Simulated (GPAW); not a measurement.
# ScI3 monolayer: simulated STM images, part 2 of 2

Wanted: filled- and empty-state images of ScI3 monolayer, with its work function.

GPAW 26.7.0; GPAW, PAW setups; layer in a repeated cell with vacuum, relaxation of atoms and in-plane cell (the session's first sound run).

So far. Step 2 (Relaxation): The relaxation lowered the energy of the cell by 0.289 eV (energies extrapolated to zero smearing; the optimiser's log prints free energies). The largest force left on a free atom is 0.0025 eV/Å.

## Step 3: Plane waves, PBE

The work function is the vacuum plateau of the electrostatic potential less the Fermi level; a dipole layer lets the two faces have plateaus of their own.

This step: GPAW, PAW setups; slab in vacuum (GPAW 26.7.0).

The cell differs from the one that the last finished run ended in (c 19.478 → 19.363 Å).

The input, run.py:

```python
import json
import numpy as np
from ase import Atoms
from ase.dft.stm import STM
from gpaw import GPAW, PW

slab = Atoms(
    ['I', 'I', 'I', 'Sc', 'Sc', 'I', 'I', 'I'],
    positions=[
        [4.71916, -0.00000, 8.00000],
        [-2.35958, 4.08691, 8.00000],
        [1.31474, 2.27719, 8.00000],
        [-0.00000, 4.24274, 9.68137],
        [3.67432, 2.12137, 9.68137],
        [2.62948, 0.00000, 11.36274],
        [-1.31474, 2.27719, 11.36274],
        [2.35958, 4.08691, 11.36274]],
    cell=[[7.34864, -0.0, 0.0], [-3.67432, 6.36411, 0.0], [0.0, 0.0, 19.3627]],
    pbc=[True, True, False])

slab.calc = GPAW(mode=PW(400), xc='PBE', kpts={'size': (6, 6, 1), 'gamma': True},
                 occupations={'name': 'fermi-dirac', 'width': 0.05}, nbands='160%',
                 convergence={'density': 1e-05}, maxiter=200,
                 poissonsolver={'dipolelayer': 'xy'},
                 symmetry={'tolerance': 1e-3}, txt='slab.txt')
result = {}
energy = slab.get_potential_energy()
fermi = slab.calc.get_fermi_level()
v = slab.calc.get_electrostatic_potential().mean((0, 1)) - fermi
n = slab.calc.get_pseudo_density().mean((0, 1))
L = slab.cell[2, 2]
z = np.arange(len(v)) * L / len(v)
low, high = slab.positions[:, 2].min(), slab.positions[:, 2].max()
below, above = np.interp([low - 5.8, high + 5.8], z, v)
slopes = [np.interp(x, z, np.gradient(v, z)) for x in (low - 5.8, high + 5.8)]
eps = np.array([[slab.calc.get_eigenvalues(k, s) for k in range(len(slab.calc.get_ibz_k_points()))]
                for s in range(slab.calc.get_number_of_spins())]) - fermi
top, bottom = eps[eps < 0].max(), eps[eps > 0].min()
dipole = slab.get_dipole_moment()[2]
print(f'energy {energy:.4f} eV, Fermi level {fermi:.4f} eV, dipole {dipole:.5f} e A')
print(f'potential 5.8 A off the faces, from the Fermi level: lower {below:.4f} eV, upper {above:.4f} eV')
print(f'slope of the potential there: lower {slopes[0]:.5f}, upper {slopes[1]:.5f} eV/A')
print(f'nearest levels on the mesh: {top:.4f} and {bottom:.4f} eV')
print('magnetic moment', round(slab.get_magnetic_moment(), 3))
result.update(energy=energy, fermi=fermi, dipole=dipole, below=below, above=above, slopes=slopes, edges=[top, bottom],
              z=z.tolist(), v=v.tolist(), n=n.tolist(), positions=slab.positions.tolist(),
              forces=slab.get_forces(apply_constraint=False).tolist(), moments=slab.get_magnetic_moments().tolist())

# Images need the states of the whole zone, up to time reversal
slab.calc = slab.calc.fixed_density(symmetry={'point_group': False}, txt='states.txt', nbands='250%',
                                    convergence={'bands': 'CBM+1.8'})
stm = STM(slab)
result['stm'] = []
for bias in [-2.0, -1.0, 1.5]:
    height = high + 3.0
    current = stm.get_averaged_current(bias, height)
    x, y, h = stm.scan(bias, current)
    i, f = divmod(height / L * stm.ldos.shape[2], 1)
    I = abs((1 - f) * stm.ldos[:, :, int(i)] + f * stm.ldos[:, :, int(i) + 1])
    print(f'bias {bias} V: mean current at 3.0 A {current:.4e}, corrugation {np.ptp(h):.4f} A')
    result['stm'].append(dict(bias=bias, current=current, h=(h - high).tolist(), I=I.tolist()))
json.dump(result, open('result.json', 'w'))
```

Run with:

```console
$ OMP_NUM_THREADS=1 OPENBLAS_NUM_THREADS=1 python run.py
```

The log of the run:

```text
energy -28.4979 eV, Fermi level -2.3384 eV, dipole 0.00190 e A
potential 5.8 A off the faces, from the Fermi level: lower 5.2541 eV, upper 5.2487 eV
slope of the potential there: lower -0.00004, upper 0.00004 eV/A
nearest levels on the mesh: -1.0861 and 1.1731 eV
magnetic moment 0.0
bias -2.0 V: mean current at 3.0 A 7.2295e-05, corrugation 0.9812 A
bias -1.0 V: mean current at 3.0 A 0.0000e+00, corrugation 0.0000 A
bias 1.5 V: mean current at 3.0 A 3.1236e-05, corrugation 0.8857 A
```

It took 12 min on 1 thread of Arm Neoverse V1, shared host; peak memory 1.1 GiB.

This step gave:

```
dipole along the normal                    : 0.001900 e·Å
levels nearest the Fermi level on the mesh : -1.086, 1.173 eV from the Fermi level
upper work function                        : 5.249 eV
lower work function                        : 5.254 eV
corrugation -2                             : 0.9812 Å
corrugation 1.5                            : 0.8857 Å
upper ionisation energy                    : 6.335 eV
```

Electrostatic potential energy of an electron (without an applied field's), less the Fermi level, planar mean against z:

z (Å), electrostatic potential energy of an electron (without an applied field's), less the Fermi level, planar mean (eV) and a bar from the least value:
```
      0.0        5.3 ##############################
      0.5        5.3 ##############################
      1.0        5.3 ##############################
      1.5        5.3 ##############################
      2.0        5.3 ##############################
      2.5        5.3 ##############################
      3.0        5.3 ##############################
      3.5        5.3 ##############################
      4.0        5.3 ##############################
      4.5        5.3 ##############################
      5.0        5.2 ##############################
      5.5        5.2 ##############################
      6.0        5.1 ##############################
      6.5        4.7 #############################
      7.0        2.7 ##########################
      7.5       -4.6 ##############
      8.0      -13.3 
      8.5       -5.7 ############
      9.0       -1.0 ####################
      9.5       -3.3 ################
     10.0       -2.5 #################
     10.5       -1.4 ###################
     11.0       -8.6 ########
     11.5      -12.4 ##
     12.0       -1.8 ###################
     12.5        3.5 ###########################
     13.0        4.9 #############################
     13.5        5.2 ##############################
     14.0        5.2 ##############################
     14.5        5.2 ##############################
     15.0        5.2 ##############################
     15.5        5.2 ##############################
     16.0        5.2 ##############################
     16.5        5.2 ##############################
     17.0        5.2 ##############################
     17.5        5.2 ##############################
     18.0        5.2 ##############################
     18.5        5.2 ##############################
     19.0        5.2 ##############################
```

Pseudo valence density, planar mean against z:

```csv
z (Å),"pseudo valence density, planar mean (e/Å³)"
0.00,-9.4e-7
0.43,-9.4e-7
1.08,9.6e-7
1.51,9.9e-7
2.15,-9.4e-7
2.58,-8.1e-7
3.01,0
3.66,7.0e-6
4.09,2.2e-5
4.73,1.4e-4
5.16,5.3e-4
5.59,0.00194
6.24,0.0135
6.67,0.0471
7.31,0.213
7.75,0.194
8.18,0.171
8.82,0.226
9.25,0.272
9.90,0.417
10.33,0.209
10.97,0.259
11.40,0.124
11.83,0.248
12.48,0.0843
12.91,0.0254
13.55,0.00371
13.98,0.00102
14.41,2.8e-4
15.06,3.9e-5
15.49,9.8e-6
16.14,2.8e-6
16.57,1.5e-6
17.00,1.2e-6
17.64,-9.6e-7
18.07,-9.6e-7
18.72,9.5e-7
19.15,9.5e-7
```

Tip height over the top atom over a1 and a2. Sample bias -2 V, constant current at the mean current 3.0 Å over the top atom.

Ten even steps from '_' (2.34 Å) to '@' (3.31 Å), each cell a mean:
```
____..::==++**####%%@@@@@@@@@@@@@@%%%%##**++--::..................____
__..::--==++**##%%%%@@@@@@@@@@@@%%%%##**++==--::::::--------::::::..__
....::--==++**####%%%%%%%%%%%%%%##**++++==----======++++======--::::..
....::--==++****##############****++======++++************++++==--::..
__....::--==++++************++++====++++****############****++==--::..
__....::--======++++++============++**####%%%%%%%%%%%%####**++==--..__
..::----==============------==++****##%%%%@@@@@@@@@@%%%%##**++==::....
--==++++++++++++====------==++**##%%%%@@@@@@@@@@@@@@%%##**++==--::::--
******####******++========++**##%%%%@@@@@@@@@@@@@@%%%%##**++==--====++
##%%%%%%%%####****++======++**##%%@@@@@@@@@@@@@@%%%%##**++======++**##
%%@@@@@@%%%%####**++====++**####%%@@@@@@@@@@%%%%##****++====++**##%%%%
@@@@@@@@@@%%##****++====++****##%%%%%%%%%%%%####**++====++++**##%%%%@@
@@@@@@@@%%%%##**++========++****##########****++========++**##%%@@@@@@
@@@@@@@@%%##**++==------====++++********++++====----==++**##%%@@@@@@@@
@@@@%%%%##**++==--::..::::--======++++======------====**####%%@@@@@@@@
%%%%####**++==::..____..::----================--====++**####%%%%@@@@@@
####**++==--::..____..::--====++++++**++++++========++****####%%%%%%%%
**++====--::......::--==++****##########****++++======++++******##****
==----::......::--==++****##%%%%%%%%%%%%##****++==========++++++++++++
::::........::==++****##%%%%@@@@@@@@%%%%####**++==------------==------
______..::--==++**##%%%%@@@@@@@@@@@@@@%%##**++==--::......::::::::....
______..--==++**##%%%%@@@@@@@@@@@@@@%%%%##**==--::..____..........____
```
Columns: a1 from 0 to 0.971; rows upwards: a2 from 0 to 0.971.

Local density of states summed over the bias window over a1 and a2. Sample bias -2 V, constant height 3.0 Å over the top atom.

Values in units of 1e-4 arbitrary, 12 rows by 16 columns, each cell a mean:
```
0.2 0.3 0.5 0.9 1.3 1.7 1.8 1.4 1.0 0.6 0.3 0.3 0.3 0.3 0.2 0.2
0.2 0.3 0.5 0.8 1.1 1.2 1.1 0.8 0.6 0.4 0.4 0.5 0.5 0.4 0.3 0.2
0.2 0.3 0.4 0.6 0.7 0.6 0.6 0.5 0.5 0.7 0.9 1.0 0.9 0.6 0.4 0.2
0.3 0.4 0.4 0.5 0.4 0.4 0.4 0.6 1.0 1.4 1.6 1.5 1.1 0.6 0.4 0.3
0.6 0.7 0.7 0.6 0.4 0.4 0.6 1.0 1.5 1.9 1.8 1.4 0.9 0.5 0.4 0.4
1.2 1.3 1.1 0.7 0.5 0.5 0.7 1.2 1.6 1.7 1.4 0.9 0.6 0.5 0.6 0.9
1.8 1.6 1.2 0.7 0.5 0.5 0.7 1.0 1.1 1.0 0.8 0.5 0.5 0.7 1.1 1.6
1.8 1.4 0.9 0.5 0.3 0.4 0.5 0.6 0.6 0.5 0.4 0.4 0.6 0.9 1.4 1.8
1.2 0.8 0.5 0.3 0.2 0.3 0.4 0.5 0.5 0.5 0.4 0.4 0.6 0.9 1.3 1.4
0.6 0.4 0.3 0.2 0.3 0.5 0.6 0.8 0.8 0.7 0.5 0.5 0.5 0.7 0.8 0.8
0.3 0.2 0.2 0.4 0.6 1.0 1.3 1.4 1.3 0.9 0.6 0.4 0.3 0.4 0.4 0.4
0.2 0.2 0.3 0.6 1.1 1.6 1.9 1.8 1.4 0.8 0.5 0.3 0.2 0.2 0.2 0.2
```
Columns: a1 from 0 to 0.971; rows upwards: a2 from 0 to 0.971.

Tip height over the top atom over a1 and a2. Sample bias 1.5 V, constant current at the mean current 3.0 Å over the top atom.

Ten even steps from '0' (2.38 Å) to '9' (3.26 Å), each cell a mean:
```
55566788999999998877655555555555555
55567788999999887766555555666666555
55667778888887776655555666777766655
55566677777666554444566778888777665
55556666555444333345677889988877655
55555554433211123456788999998876655
55555544321000124567899999998776555
55555543210001245788999999987665555
66666654321113457889999998876555556
77777665432234567899999887665455667
88888765443445677888888765444456677
99998776544456677788776543333456788
99998876555556667776654321124567899
99998876655555666654432100234678999
99998776555555555443210001245678999
99987765554555554433211012346788999
98877665555555555444332223456788999
87766555556666766665544444556778888
76665556667778887776655545566677777
65555566778889998887766555556666666
55555677889999999887766555555566555
55556678899999999887765554555555555
```
Columns: a1 from 0 to 0.971; rows upwards: a2 from 0 to 0.971.

Local density of states summed over the bias window over a1 and a2. Sample bias 1.5 V, constant height 3.0 Å over the top atom.

Ten even steps from '0' (1.33 × 1e-5 arbitrary) to '9' (5.93 × 1e-5 arbitrary), each cell a mean:
```
22223456789999876544322222222222222
22233456778887765433222222333332222
22233455666655443222222233444433322
22233344444333221112223445555543322
22222233222211111112345567776544322
22222221111000001123467888876543222
22222211100000001235689999876433222
22222211000000012357899998764332222
33333221100000123568999986543222222
44444322110011234678888764322222233
66665432211112345667665432211123345
78776543221222344555543211111123467
99886543222222333433221000001234678
99986543222222233222100000011346789
99876433222222222111000000012356899
98765432222222222111000000123456889
77654322222222222211100001123456778
55433222223333333322211111223455666
43322222334455555443322222223344444
22222233455677777654432222222333333
22222334567899988765432222222222222
11223345789999988754432222222222222
```
Columns: a1 from 0 to 0.971; rows upwards: a2 from 0 to 0.971.

The layer is gapped, so the Fermi level lies somewhere inside the gap, set by smearing and numerics, and these work functions are no property of the material; the band edges below the vacuum level are. The potential is flat to 3.7e-5 eV/Å where it is read, so the vacuum is wide enough. At -1 V the search found no usable constant-current contour near the set height, since the window lies inside the gap and carries no current, so the printed corrugation is no image; it is left out.

## Step 4: A changed run

One more run, with changed settings.

run.py, as its differences from that of step 3:

```diff
@@ -3,3 +3,2 @@
 from ase import Atoms
-from ase.dft.stm import STM
 from gpaw import GPAW, PW
@@ -21,4 +20,4 @@
 slab.calc = GPAW(mode=PW(400), xc='PBE', kpts={'size': (6, 6, 1), 'gamma': True},
-                 occupations={'name': 'fermi-dirac', 'width': 0.05}, nbands='160%',
-                 convergence={'density': 1e-05}, maxiter=200,
+                 occupations={'name': 'fermi-dirac', 'width': 1.0}, nbands='160%',
+                 convergence={'density': 1e-05}, maxiter=50,
                  poissonsolver={'dipolelayer': 'xy'},
@@ -47,16 +46,2 @@
               forces=slab.get_forces(apply_constraint=False).tolist(), moments=slab.get_magnetic_moments().tolist())
-
-# Images need the states of the whole zone, up to time reversal
-slab.calc = slab.calc.fixed_density(symmetry={'point_group': False}, txt='states.txt', nbands='250%',
-                                    convergence={'bands': 'CBM+1.8'})
-stm = STM(slab)
-result['stm'] = []
-for bias in [-2.0, -1.0, 1.5]:
-    height = high + 3.0
-    current = stm.get_averaged_current(bias, height)
-    x, y, h = stm.scan(bias, current)
-    i, f = divmod(height / L * stm.ldos.shape[2], 1)
-    I = abs((1 - f) * stm.ldos[:, :, int(i)] + f * stm.ldos[:, :, int(i) + 1])
-    print(f'bias {bias} V: mean current at 3.0 A {current:.4e}, corrugation {np.ptp(h):.4f} A')
-    result['stm'].append(dict(bias=bias, current=current, h=(h - high).tolist(), I=I.tolist()))
 json.dump(result, open('result.json', 'w'))
```

The log of the run:

```text
gpaw.KohnShamConvergenceError
```

The job ended after 9.7 min (1 thread; peak memory 0.47 GiB).

The run stopped without converging, so none of its numbers is a property of the system.

The fault put into the input: a smearing of electronvolts, under a cap of 50 iterations, which ended the run (width = 1.0).

## Step 5: Outcome

- work function, upper and lower face (Fermi level placed in the gap by the smearing): 5.249 and 5.254 eV
- ionisation energy from the upper face (highest filled level on the mesh): 6.33 eV
- electron affinity from the upper face (lowest empty Kohn-Sham level on the mesh): 4.08 eV
- dipole along the normal: 0.0019 e Å, near the numerical noise
- corrugation at -2 V: 0.981 Å
- corrugation at 1.5 V: 0.886 Å

**Reading.** The tip height varies by 0.89 to 0.98 Å over the cell, much the same at every bias tried. Negative sample bias images filled states, positive bias empty ones. The levels nearest the Fermi level on the mesh lie 2.26 eV apart, so the slab is gapped there: the smearing puts the Fermi level inside the gap, and from either face the ionisation energy is the work function plus 1.1 eV. Both are Kohn-Sham levels on the mesh, and semilocal gaps are too small, so the affinity tends to come out too large and the ionisation energy too small. The images are of Tersoff-Hamann type: an s-wave tip, no tip-sample forces, heights closer than in a microscope. The starting lattice was a guess from atomic radii; the relaxation moved it by -4 %. With elements this heavy, spin-orbit coupling can move band edges by tenths of an eV. Biases count from a Fermi level whose place in the gap is arbitrary, so only their reach past the band edges has a meaning. The small printed dipole stands for a step of -7.4 meV from the lower to the upper face, and the probes find -5.4 meV; values this small are near the numerical noise of both. The layer's cell and atoms come from the relaxation; spin-orbit coupling and temperature are left out.

[Logs are printed without paths, hosts, clocks, repeated set-up lines and the standing remarks that a program may print on its own settings, such as how far it seeks lower states.]

[Hosts, paths, dates, database ids (printed as entryN), source tags and the programs' standing remarks are cut or masked in the printed files.]
